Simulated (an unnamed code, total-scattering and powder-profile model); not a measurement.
# A powder scan of Co2P2Ru

Simulated profile: kinematic lines, pseudo-Voigt shape with a Gaussian part from the instrument and a Lorentzian part 0.9λ/(D cos θ) + 4ε tan θ from the sample; no absorption or asymmetry.

Set-up: Cu Kα1+Kα2 X-rays, λ = 1.5406 Å (Kα1); 5° to 90° in steps of 0.01°; instrument width H² = U tan²θ + V tan θ + W with U = 0.00573, V = -0.00711, W = 0.00684 deg²; strongest peak 10000 counts, Poisson noise, background 0.5 % of it at low angle. The phase is pure Co2P2Ru. The structure is made up (other elements in a known structure type) and was relaxed with DFT (PBE) in that symmetry; it need not be stable. Peaks picked from the smoothed scan:

```
2θ (°)  height  FWHM (°)
19.418     1.1     0.117
26.565    23.9     0.125
35.179     2.5     0.153
38.647    41.3     0.162
39.368    15.0     0.155
40.482   100.0     0.167
50.595    32.7     0.117
50.728    17.9     0.041
53.816     3.6     0.121
56.350    12.1     0.117
56.499     7.2     0.047
58.041     3.4     0.118
65.428    11.2     0.116
65.604     6.0     0.070
65.935     7.6     0.106
66.109     3.9     0.080
72.133     7.8     0.128
72.343     4.1     0.082
74.363     6.5     0.128
74.571     3.5     0.085
77.685     0.9     0.125
79.108     6.2     0.135
79.356     3.2     0.083
84.717     1.9     0.141
84.998     1.1     0.084
87.093     1.7     0.133
87.541     2.2     0.132
87.838     1.3     0.129
88.270     8.1     0.161
88.557     4.2     0.094
```

Picked widths are read at half the prominence, so those of peaks with close neighbours or at the end of the range are artefacts. Some picked peaks are Kα2 partners.

Q: What cell do the peaks give, and how far can it be trusted?

On tetragonal axes (1/d² = (h² + k²)/a² + l²/c²) the peaks free of neighbours at other d are 26.565° = 101, 35.179° = 110, 38.647° = 103, 39.368° = 004, 40.482° = 112, 50.595° = 200, 53.816° = 114, 56.350° = 105, 58.041° = 211, 65.428° = 213, 65.935° = 204, 72.133° = 116, 74.363° = 220, 79.108° = 215, 88.270° = 312. Least squares on the picked positions gives a = 3.6051 Å, c = 9.1471 Å, r.m.s. 0.0038° in 2θ. The other picked peaks are weak, overlap or lie at the end of the range, and are left out of the fit. Where Kα1 and Kα2 aren't resolved the maximum lies above the Kα1 position, which biases the cell low.

The simulation used a = 3.6052 Å, c = 9.1472 Å in I4/mmm, with microstrain 0.0005; 22 lines above 0.2 % of the strongest lie in the range and 30 maxima were picked. The fitted edges miss the true ones by up to 0.0001 Å.

All indices obey h+k+l=2n, so the lattice is body-centred (I). The space group sets no further condition on zones or rows. Absences alone leave I4, I-4, I4/m, I422, I4mm, I-4m2, I-42m and I4/mmm; intensities must choose among them.

Measured cost: 92 s on 4 threads of Arm Neoverse V1, shared host (unnamed code, cell relaxation, PBE, spin-polarised, Co2P2Ru, 5 atoms, k-mesh 10×10×10, cutoff 420 eV).

[Logs are printed without paths, hosts, clocks, repeated set-up lines and the standing remarks that a program may print on its own settings, such as how far it seeks lower states.]

[A formula made up here can match a known compound.]
